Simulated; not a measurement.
# Electroresistance of Ru/BeO/Rh

Wanted: the change of resistance of Ru/BeO/Rh with the barrier's polarity. The lower electrode is Ru hcp(0001), the upper one Rh fcc(111); the barrier is BeO wurtzite(0001) (whole bilayers). In the first transport cell, after relaxation, the nearest pair of electrode and barrier is Ru–O at 2.15 Å, along the normal, at the lower face and Rh–Be at 2.47 Å, along the normal, at the upper one. All share a net of side 2.72 Å, which strains the lower electrode by +0.0 %, the upper one by +0.4 % and the barrier by +0.4 %, against typed lattice constants near PBE's. The first steps treat the bulk electrodes alone.

Program: an electronic-structure code. Level of theory: PBE DFT, plane waves, PAW files, in the first sound run; inputs show where later runs differ. Results are calculated unless marked as measured.

### Step 1. The structure

It takes space group P6_3/mmc (No. 194, hexagonal). Conventional cell: a = 2.720 Å, b = 2.720 Å, c = 4.290 Å, α = 90.00°, β = 90.00°, γ = 120.00°. Nearest to Ru lie 12 Ru at 2.66 to 2.72 Å.

### Step 2. The strained electrode, 2 atoms, electrode Ru hcp(0001)

The electrode is held to the junction's net and relaxed along the normal; its spacing is used for the ideal lead layers.

Input file input.yaml:

```yaml
crystal:
  lattice:
    - [2.72, 0.0, 0.0]
    - [-1.36, 2.3555890983, 0.0]
    - [0.0, 0.0, 4.29]
  atoms:
    - { symbol: Ru, position: [0.0, 0.0, 0.0] }
    - { symbol: Ru, position: [0.3333333333, 0.6666666667, 0.5] }
kpoints:
  mp_grid: { grid: [18, 18, 7] }
scf:
  occupations: { method: fermi_dirac, width: 0.1 }
  max_iter: 150
hamiltonian:
  xc: pbe
relax:
  f_tol: 0.01
  max_steps: 40
  cell: { fix: [a, b, angles] }
```

The run is started by

```console
> dft run input.yaml --threads 4 --pin off --max-ram 12288MiB --backend cpu --events-out ev --progress --plain --runs-dir out
```

Numbers of over 12 decimals in the logs are rounded to 6 here.

Output:

```text
Engine: dft, x86_64-unknown-linux-gnu
Pseudopotentials: kind: paw
Pseudopotential: Ru, paw, valence charge 16, recommended cutoff 420 eV (normal), Ru.paw
Functional definition: PBE
  parameter kappa = 0.804
  parameter beta = 0.066725
  exchange = pbe_x(kappa = kappa, mu = beta*pi^2/3)
  correlation = pbe_c(beta = beta)
Crystal: 2 atoms, lattice volume = 27.487 Å³
Basis set: ecut = 420 eV, 537 PW (Γ), exchange–correlation on 40×40×60 points (8 copies of the dense FFT grid, shifted against one another)
Bands: 20, of which v1, the nominal top of the filled ones, is band 16 counted from 1 (15 counted from 0)
Symmetry: 24 space group operations
Space group: P63/mmc (ITA 194), of the structure as read, at distance tolerance 3.0e-5 Å
k-points: 148 of 2268
Non-local potential: Ru, projectors of the file, l = 0: 3, l = 1: 2, l = 2: 2, l = 3: 1
PAW form: soft (Blöchl's): semilocal exchange-correlation on the pseudo side does not see the compensation charge
PAW one-centre angular grid: Ru, 590 points (default); XC on 64 Gauss nodes
Initial density: superposition of atomic densities (neutral atoms: chi_scale 0, normalization atom), corrected by the library's trained network
Initial wavefunctions: pseudopotential atomic-orbital guess
Functional: x = pbe(κ = 0.804, μ = 0.219515), c = pbe(β = 0.066725)
SCF iter   1: F=—  HF=-11757.399397 eV  |F-HF|=—  |Δ(HF+E_count)|=         —  Δρ=6.42e-3  dr2=2.22e-3  ethr=1.77e-3  ⟨swp⟩=5.0  Hψ=11447  notcnv=0
preconditioner: auto → none  [metal: Δε(μ)=0.041 eV  Ē_g=5.742 eV  σ=0.100 eV  W_gap=0.10  n_scr=8 (ndim 8)  ℏωp=28.3 eV  f_vac=0.000  D(μ)=1.76/eV (n_scr^D=22)  sad-step TF]
SCF iter   2: F=—  HF=-11757.402031 eV  |F-HF|=—  |Δ(HF+E_count)|=   2.63e-3  Δρ=3.79e-3  dr2=8.12e-4  ethr=6.93e-6  ⟨swp⟩=2.0  Hψ=6453  notcnv=0
SCF iter   3: F=—  HF=-11757.403146 eV  |F-HF|=—  |Δ(HF+E_count)|=   1.11e-3  Δρ=2.57e-4  dr2=2.82e-6  ethr=2.54e-6  ⟨swp⟩=2.0  Hψ=4095  notcnv=0
SCF iter   4: F=—  HF=-11757.403183 eV  |F-HF|=—  |Δ(HF+E_count)|=   3.74e-5  Δρ=1.03e-4  dr2=4.61e-7  ethr=8.82e-9  ⟨swp⟩=2.0  Hψ=5288  notcnv=0
iter 5 did not close the SCF: its close was put off for the readings that it lacked (scf_convergence_deferred on its scf_iter line)
SCF iter   5: F=-11757.403184 eV  HF=-11757.403184 eV  |F-HF|=6.90e-8  |Δ(HF+E_count)|=   8.90e-7  Δρ=2.07e-5  dr2=8.08e-8  ethr=1.44e-9  ⟨swp⟩=2.1  Hψ=5097  notcnv=0
SCF iter   6: F=-11757.403184 eV  HF=-11757.403184 eV  |F-HF|=1.15e-9  |Δ(HF+E_count)|=   2.71e-8  Δρ=3.74e-6  dr2=2.62e-9  ethr=2.52e-10  ⟨swp⟩=2.0  Hψ=10812  notcnv=0
SCF 1 converged in 6 iterations: F = -11757.403184 eV  dr2 = 2.62e-9
  greatest PAW one-centre occupation: 0.998 electrons in one spin orbital (limit 2), on the Ru atom at site 1 (counted from 0), in its partial waves of l = 0
relax step   1: F+E_penalty+E_count = -11757.40318382 eV  Δ(F+E_penalty+E_count) = +0.000e0 eV  max|allowed force component| = 7.401e-17 eV/Å  Δτ_max = 0.0000 Å  P = +0.751 GPa  Ω = 27.487 Å³  fix = [a, b, alpha, beta, gamma]  reactions: a +0.554, b +0.554 GPa  (6 SCF iters, dr2 threshold 1.00e-7 eV, accepted)
Crystal: 2 atoms, lattice volume = 27.576 Å³
Initial density: handed on by an earlier stage of this run
Initial wavefunctions: those handed on with the density
iter 1 solved again at ethr=9.89e-8 eV; its pass at ethr=3.10e-3 eV (dr2=3.16e-5 eV) is discarded
SCF iter   1: F=—  HF=-11757.403176 eV  |F-HF|=—  |Δ(HF+E_count)|=         —  Δρ=3.21e-4  dr2=1.66e-5  ethr=9.89e-8  ⟨swp⟩=3.3  Hψ=16252  notcnv=0
preconditioner: auto → none  [metal: Δε(μ)=0.047 eV  Ē_g=5.716 eV  σ=0.100 eV  W_gap=0.12  n_scr=8 (ndim 8)  ℏωp=28.3 eV  f_vac=0.000  D(μ)=1.76/eV (n_scr^D=22)]
SCF iter   2: F=—  HF=-11757.403210 eV  |F-HF|=—  |Δ(HF+E_count)|=   3.41e-5  Δρ=1.45e-4  dr2=2.11e-6  ethr=5.19e-8  ⟨swp⟩=2.1  Hψ=4081  notcnv=0
iter 3 did not close the SCF: its close was put off for the readings that it lacked (scf_convergence_deferred on its scf_iter line)
SCF iter   3: F=-11757.403211 eV  HF=-11757.403211 eV  |F-HF|=1.76e-8  |Δ(HF+E_count)|=   3.41e-7  Δρ=3.32e-5  dr2=1.55e-7  ethr=6.59e-9  ⟨swp⟩=1.3  Hψ=3458  notcnv=0
iter 4 did not close the SCF: its close was put off for the readings that it lacked (scf_convergence_deferred on its scf_iter line)
SCF iter   4: F=-11757.403211 eV  HF=-11757.403211 eV  |F-HF|=5.38e-10  |Δ(HF+E_count)|=   1.96e-8  Δρ=4.40e-6  dr2=1.13e-9  ethr=4.85e-10  ⟨swp⟩=2.1  Hψ=4260  notcnv=0
iter 5 did not close the SCF: its close was put off for the readings that it lacked (scf_convergence_deferred on its scf_iter line)
SCF iter   5: F=-11757.403211 eV  HF=-11757.403211 eV  |F-HF|=1.09e-11  |Δ(HF+E_count)|=  5.24e-10  Δρ=4.08e-7  dr2=1.62e-11  ethr=3.54e-12  ⟨swp⟩=2.0  Hψ=5138  notcnv=0
SCF iter   6: F=-11757.403211 eV  HF=-11757.403211 eV  |F-HF|=0.00e0  |Δ(HF+E_count)|=  3.64e-12  Δρ=9.01e-8  dr2=5.47e-13  ethr=1.00e-12  ⟨swp⟩=1.0  Hψ=6515  notcnv=0
SCF 2 converged in 6 iterations: F = -11757.403211 eV  dr2 = 5.47e-13
relax step   2: F+E_penalty+E_count = -11757.40321063 eV  Δ(F+E_penalty+E_count) = -2.681e-5 eV  max|allowed force component| = 6.823e-17 eV/Å  Δτ_max = 0.0000 Å  P = -0.301 GPa  Ω = 27.576 Å³  energy of the carried Pulay correction = -4.147e-5 eV  fix = [a, b, alpha, beta, gamma]  reactions: a -0.006, b -0.006 GPa  (6 SCF iters, dr2 threshold 2.00e-7 eV, accepted)
Crystal: 2 atoms, lattice volume = 27.537 Å³
iter 1 solved again at ethr=2.06e-8 eV; its pass at ethr=3.10e-3 eV (dr2=6.58e-6 eV) is discarded
SCF iter   1: F=—  HF=-11757.403303 eV  |F-HF|=—  |Δ(HF+E_count)|=         —  Δρ=1.40e-4  dr2=3.17e-6  ethr=2.06e-8  ⟨swp⟩=3.2  Hψ=15992  notcnv=0
preconditioner: auto → none  [metal: Δε(μ)=0.045 eV  Ē_g=5.728 eV  σ=0.100 eV  W_gap=0.11  n_scr=8 (ndim 8)  ℏωp=28.3 eV  f_vac=0.000  D(μ)=1.76/eV (n_scr^D=22)]
SCF iter   2: F=—  HF=-11757.403338 eV  |F-HF|=—  |Δ(HF+E_count)|=   3.58e-5  Δρ=6.34e-5  dr2=3.99e-7  ethr=9.90e-9  ⟨swp⟩=2.1  Hψ=4106  notcnv=0
iter 3 did not close the SCF: its close was put off for the readings that it lacked (scf_convergence_deferred on its scf_iter line)
SCF iter   3: F=-11757.403338 eV  HF=-11757.403338 eV  |F-HF|=3.45e-9  |Δ(HF+E_count)|=   6.79e-8  Δρ=1.47e-5  dr2=3.04e-8  ethr=1.25e-9  ⟨swp⟩=1.3  Hψ=3532  notcnv=0
iter 4 did not close the SCF: its close was put off for the readings that it lacked (scf_convergence_deferred on its scf_iter line)
SCF iter   4: F=-11757.403338 eV  HF=-11757.403338 eV  |F-HF|=1.04e-10  |Δ(HF+E_count)|=   3.65e-9  Δρ=1.88e-6  dr2=2.06e-10  ethr=9.50e-11  ⟨swp⟩=2.1  Hψ=4247  notcnv=0
iter 5 did not close the SCF: its close was put off for the readings that it lacked (scf_convergence_deferred on its scf_iter line)
SCF iter   5: F=-11757.403338 eV  HF=-11757.403338 eV  |F-HF|=1.82e-12  |Δ(HF+E_count)|=  1.02e-10  Δρ=1.81e-7  dr2=2.59e-12  ethr=1.00e-12  ⟨swp⟩=2.4  Hψ=4819  notcnv=0
SCF iter   6: F=-11757.403338 eV  HF=-11757.403338 eV  |F-HF|=1.82e-12  |Δ(HF+E_count)|=  5.46e-12  Δρ=3.80e-8  dr2=1.40e-13  ethr=1.00e-12  ⟨swp⟩=1.0  Hψ=6512  notcnv=0
SCF 3 converged in 6 iterations: F = -11757.403338 eV  dr2 = 1.40e-13
relax step   3: F+E_penalty+E_count = -11757.40333838 eV  Δ(F+E_penalty+E_count) = -1.277e-4 eV  max|allowed force component| = 3.932e-17 eV/Å  Δτ_max = 0.0000 Å  P = +0.156 GPa  Ω = 27.537 Å³  energy of the carried Pulay correction = -2.333e-5 eV  fix = [a, b, alpha, beta, gamma]  reactions: a +0.237, b +0.237 GPa  (6 SCF iters, dr2 threshold 2.00e-7 eV, accepted)
Initial wavefunctions: pseudopotential atomic-orbital guess (no wavefunctions were taken with the density)
iter 1 solved again at ethr=1.47e-8 eV; its pass at ethr=3.10e-3 eV (dr2=4.71e-6 eV) is discarded
SCF iter   1: F=—  HF=-11757.403326 eV  |F-HF|=—  |Δ(HF+E_count)|=         —  Δρ=8.98e-6  dr2=2.40e-9  ethr=1.47e-8  ⟨swp⟩=3.0  Hψ=20806  notcnv=0
preconditioner: auto → none  [metal: Δε(μ)=0.045 eV  Ē_g=5.727 eV  σ=0.100 eV  W_gap=0.11  n_scr=8 (ndim 8)  ℏωp=28.3 eV  f_vac=0.000  D(μ)=1.76/eV (n_scr^D=22)]
SCF iter   2: F=—  HF=-11757.403362 eV  |F-HF|=—  |Δ(HF+E_count)|=   3.57e-5  Δρ=4.70e-6  dr2=6.18e-10  ethr=7.51e-12  ⟨swp⟩=2.8  Hψ=6072  notcnv=0
SCF iter   3: F=—  HF=-11757.403362 eV  |F-HF|=—  |Δ(HF+E_count)|=   4.19e-9  Δρ=1.07e-6  dr2=6.11e-11  ethr=1.93e-12  ⟨swp⟩=2.0  Hψ=3985  notcnv=0
iter 4 did not close the SCF: its close was put off for the readings that it lacked (scf_convergence_deferred on its scf_iter line)
SCF iter   4: F=-11757.403362 eV  HF=-11757.403362 eV  |F-HF|=3.64e-12  |Δ(HF+E_count)|=  2.42e-10  Δρ=1.44e-7  dr2=1.69e-12  ethr=1.00e-12  ⟨swp⟩=1.0  Hψ=2960  notcnv=0
iter 5 did not close the SCF: its close was put off for the readings that it lacked (scf_convergence_deferred on its scf_iter line)
SCF iter   5: F=-11757.403362 eV  HF=-11757.403362 eV  |F-HF|=1.82e-12  |Δ(HF+E_count)|=  1.82e-12  Δρ=5.20e-8  dr2=1.79e-13  ethr=1.00e-12  ⟨swp⟩=1.0  Hψ=2960  notcnv=0
iter 6 did not close the SCF: its close was put off for the readings that it lacked (scf_convergence_deferred on its scf_iter line)
SCF iter   6: F=-11757.403362 eV  HF=-11757.403362 eV  |F-HF|=1.82e-12  |Δ(HF+E_count)|=  1.82e-12  Δρ=9.74e-9  dr2=1.69e-14  ethr=1.00e-12  ⟨swp⟩=1.0  Hψ=2960  notcnv=0
iter 7 did not close the SCF: its close was put off for the readings that it lacked (scf_convergence_deferred on its scf_iter line)
SCF iter   7: F=-11757.403362 eV  HF=-11757.403362 eV  |F-HF|=3.64e-12  |Δ(HF+E_count)|=  3.64e-12  Δρ=1.11e-9  dr2=1.06e-16  ethr=1.00e-12  ⟨swp⟩=1.0  Hψ=2960  notcnv=0
SCF iter   8: F=-11757.403362 eV  HF=-11757.403362 eV  |F-HF|=1.82e-12  |Δ(HF+E_count)|=  3.64e-12  Δρ=6.02e-10  dr2=3.70e-17  ethr=1.00e-12  ⟨swp⟩=2.0  Hψ=8619  notcnv=0
SCF 4 converged in 8 iterations: F = -11757.403362 eV  dr2 = 3.70e-17
relax step   4: F+E_penalty+E_count = -11757.40336219 eV  Δ(F+E_penalty+E_count) = -2.382e-5 eV  max|allowed force component| = 3.007e-17 eV/Å  Δτ_max = 0.0000 Å  P = +0.155 GPa  Ω = 27.537 Å³  fix = [a, b, alpha, beta, gamma]  reactions: a +0.236, b +0.236 GPa  stress off target by 8.41e-3 GPa on what of the cell is left free  SCF on the basis re-selected at this cell (its energy is not comparable with the rows above)  (8 SCF iters)
basis re-selected at this cell: Δ(F+E_penalty+E_count) = -2.382e-5 eV, ΔP = -0.002 GPa vs the last step (what re-selecting the basis moved, of the pressure what is left beyond the Pulay correction that the steps carried, after the strain that the cell walked since its last selection, with what the two solves' SCF thresholds leave and, on support functions, any second-order correction that the steps lacked; it is no m [...]
SCF converged after 8 iterations
Free energy (F): -11757.403362 eV
Harris-Foulkes:  -11757.403362 eV  (|F-HF|=1.82e-12)
Internal energy: -11757.345776 eV  (E = F + TS)
E sigma→0 (E₀):  -11757.374569 eV
Entropy (-TS):   -0.057586 eV (-28.793 meV/atom)
Fermi energy:    23.136031 eV
--- Per-component energies (eV) ---
  E_band       = -117.563653
  E_kinetic    = 1027.696322
  E_local      = -2544.763151  (includes V_loc(G=0)·N_el)
  E_nonlocal   = 685.839873
  E_hartree    = 817.540995
  E_xc         = -381.002453
  E_vxc        = -478.330598  (∫ρ·V_xc dr)
  E_paw        = -6921.305468  (= ΣΔE_a)
  E_vpaw       = -443.087710  (= ΣTr[D̂ρ^β])
  E_aug_tail   = -0.000378  (compensation charges beyond the density's cutoff)
  E_ewald      = -4441.351516
  E_smearing   = -0.057586  (= −TS)
  E_closure    = 0.000000  (closes the sum)
  Σ components = -11757.403362   (vs F -11757.403362, Δ=0.00e0)
--- Forces (eV/Å), atoms counted from 1 ---
  atom   1  Ru     0.00000000     0.00000000    -0.00000000
  atom   2  Ru    -0.00000000    -0.00000000     0.00000000
  max |Σ_I F_I| component: 9.25e-18 eV/Å
--- Stress (GPa, compression-positive) ---
        0.236461       0.000000       0.000000
        0.000000       0.236461      -0.000000
        0.000000      -0.000000      -0.008406
  P = ⅓ Tr σ = 0.1548 GPa (1.548 kbar)
--- Band table (eV; the first three rows and the last of 148) ---
  k-point 0: bands = [... 12 lower, 20.7656, 21.2479, 21.2479, 21.7493, 21.7493, 24.2820, 24.2820, 24.4144]
  k-point 1: bands = [... 12 lower, 20.6558, 21.1183, 21.1183, 22.0465, 22.0465, 23.6874, 24.2903, 24.2903]
  k-point 2: bands = [... 12 lower, 20.4062, 20.8220, 20.8220, 22.1904, 22.6733, 22.6733, 24.2138, 24.2138]
  k-point 147: bands = [... 12 lower, 20.4463, 20.4463, 21.8578, 22.2009, 24.3161, 24.3161, 31.3367, 31.3367]
--- Relaxed structure (3 steps of the walk, 3 accepted, 1 SCFs on fresh bases) ---
  F+E_penalty+E_count = -11757.40336219 eV   max|allowed force component| = 3.007e-17 eV/Å   (the final SCF, on the basis selected at the relaxed cell)
  cell:  # Å, volume = 27.5370 Å³
    - [2.720000, 0, 0]
    - [-1.360000, 2.355589, 0]
    - [0, 0, 4.297823]
  atoms:
    - { symbol: Ru, position: [9.251858539620032e-18, -5.0885221963063393e-17, 0] }
    - { symbol: Ru, position: [0.333333, 0.666667, 0.500000] }
```

It took 4.8 s on 4 threads of Intel Xeon Platinum 8488C (Sapphire Rapids), shared host; peak memory 0.41 GiB.

The steps of the relaxation:

| step | energy less that of the first step (eV) | largest force component (eV/Å) | pressure (GPa) | volume (Å³) |
| --- | --- | --- | --- | --- |
| 1 | 0.0000 | 0.0000 | 0.75 | 27.49 |
| 2 | 0.0000 | 0.0000 | -0.30 | 27.58 |
| 3 | -0.0002 | 0.0000 | 0.16 | 27.54 |
| 4* | -0.0002 | 0.0000 | 0.15 | 27.54 |

Relaxation steps marked * repeat the geometry before them on a plane-wave basis chosen anew for their cell, so energy and pressure can jump there.

Forces are held to the 24 operations that the run works with; a distortion that breaks them can't arise in this run.

| conventional cell, symmetrised | before | after | change |
| --- | --- | --- | --- |
| a (Å) | 2.720 | 2.720 | +0.0 % |
| b (Å) | 2.720 | 2.720 | +0.0 % |
| c (Å) | 4.290 | 4.298 | +0.2 % |
| volume (Å³/atom) | 13.74 | 13.77 | +0.2 % |

The relaxed structure:

```cif
data_structure
_symmetry_space_group_name_H-M 'P 1'
_symmetry_Int_Tables_number 1
_cell_length_a 2.7200
_cell_length_b 2.7200
_cell_length_c 4.2978
_cell_angle_alpha 90.000
_cell_angle_beta 90.000
_cell_angle_gamma 120.000
_cell_volume 27.54
loop_
_atom_site_label
_atom_site_type_symbol
_atom_site_fract_x
_atom_site_fract_y
_atom_site_fract_z
_atom_site_occupancy
Ru1 Ru 0.00000 0.00000 0.00000 1
Ru2 Ru 0.33333 0.66667 0.50000 1
```

This step gave:

```
free energy  : -11757.4034 eV
Fermi energy : 23.14 eV
pressure     : 0.1548 GPa
```

(Part 1 of 6 ends here.)

[Logs are printed without paths, hosts, clocks, repeated set-up lines and the standing remarks that a program may print on its own settings, such as how far it seeks lower states.]

[Hosts, paths, dates, database ids (printed as entryN), source tags and the programs' standing remarks are cut or masked in the printed files.]
